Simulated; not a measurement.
# 2H-TaSe2 monolayer in a perpendicular field

What dipole does a perpendicular field induce in the 2H-TaSe2 monolayer? A positive field points along +c.

Program: an electronic-structure code. Level of theory: plane-wave DFT, PBE-D3(BJ), built-in PAW. Results are calculated unless marked as measured.

### Step 1. The structure

The cell holds 3 atoms: 2 Se and 1 Ta. Its edges and angles: a = 3.470 Å, b = 3.470 Å, c = 38.568 Å, α = 90.0°, β = 90.0°, γ = 120.0°. Vacuum lies along c.

As a file:

```cif
data_structure
_symmetry_space_group_name_H-M 'P 1'
_symmetry_Int_Tables_number 1
_cell_length_a 3.4700
_cell_length_b 3.4700
_cell_length_c 38.5677
_cell_angle_alpha 90.000
_cell_angle_beta 90.000
_cell_angle_gamma 120.000
_cell_volume 402.17
loop_
_atom_site_label
_atom_site_type_symbol
_atom_site_fract_x
_atom_site_fract_y
_atom_site_fract_z
_atom_site_occupancy
Se1 Se 0.33333 0.66667 0.45115 1
Ta2 Ta 0.00000 0.00000 0.50000 1
Se3 Se 0.33333 0.66667 0.54885 1
```

### Step 2. Relaxing the slab

The starting cell is a guess, so the in-plane lattice and the atoms are relaxed first, with the slab cut off from its images along the normal.

input.yaml reads:

```yaml
crystal:
  lattice:
    - [3.47, 0.0, 0.0]
    - [-1.735, 3.0051081511, 0.0]
    - [0.0, 0.0, 38.5676871793]
  atoms:
    - { symbol: Se, position: [0.3333333333, 0.6666666667, 0.4511548727] }
    - { symbol: Ta, position: [0.0, 0.0, 0.5], spin: 1.0 }
    - { symbol: Se, position: [0.3333333333, 0.6666666667, 0.5488451273] }
  periodic: [true, true, false]
magnetization:
  spin_polarized: true
kpoints:
  mp_grid: { grid: [12, 12, 1] }
hamiltonian:
  xc: pbe
  dispersion: d3bj
scf:
  occupations: { method: fermi_dirac, width: 0.05 }
  convergence: { dr2_threshold: 1.0e-09 }
relax:
  f_tol: 0.004
  max_steps: 90
  cell: {}
output:
  write_potential: true
  write_density: true
  volumetric_format: npy
```

The run is started by

```sh
$ dft run input.yaml --threads 2 --pin off --max-ram 3072MiB --backend cpu --events-out ev --progress --plain --runs-dir out
```

Planned after this: atoms held, field 0; atoms held, field 0.1 V/Å; single point, field -0.1 V/Å; response, atoms held. Settings of the main run: cutoff 420 eV, 18×18×1 k-mesh, smearing width 0.02585 eV, 1 layers, stack 2H-TaSe2 monolayer.

What does the calculation give for the equivalent conductor thickness, atoms held?

The induced dipole equals that of a perfect conductor 5.60 Å thick, while the outer atoms lie 3.36 Å apart. There is no gap over 0.03 eV, with or without the field. The first relaxation ran with spin and lost its moment, and the later runs have none; other magnetic states were not tried.

* gap without field: none
* work function, upper face: 5.35 eV
* equivalent conductor thickness, atoms held: 5.60 Å

Spin-orbit coupling is left out, which matters for the bands of elements this heavy.

Wall times in the study that this comes from, which may hold more runs than are used here (TaSe2, 3 atoms, cutoff 420 eV), all on 2 threads of Arm Neoverse V1, shared host:

| run | level | k-mesh | runs | wall time |
| --- | --- | --- | --- | --- |
| cell relaxation | PBE-D3(BJ), spin-polarised | 12×12×1 | 1 | 2.7 min |
| SCF, bands and DOS | PBE-D3(BJ) | 18×18×1 | 1 | 20 s |
| SCF and bands | PBE-D3(BJ) | 18×18×1 | 2 | 21 s each |

[Logs are printed without paths, hosts, clocks, repeated set-up lines and the standing remarks that a program may print on its own settings, such as how far it seeks lower states.]

[Hosts, paths, dates, database ids (printed as entryN), source tags and the programs' standing remarks are cut or masked in the printed files.]

[Maps of the electrostatic potential energy from the program leave out the sawtooth potential of an applied field or a dipole correction, so their vacuum need not be flat; planar profiles and work functions include it.]
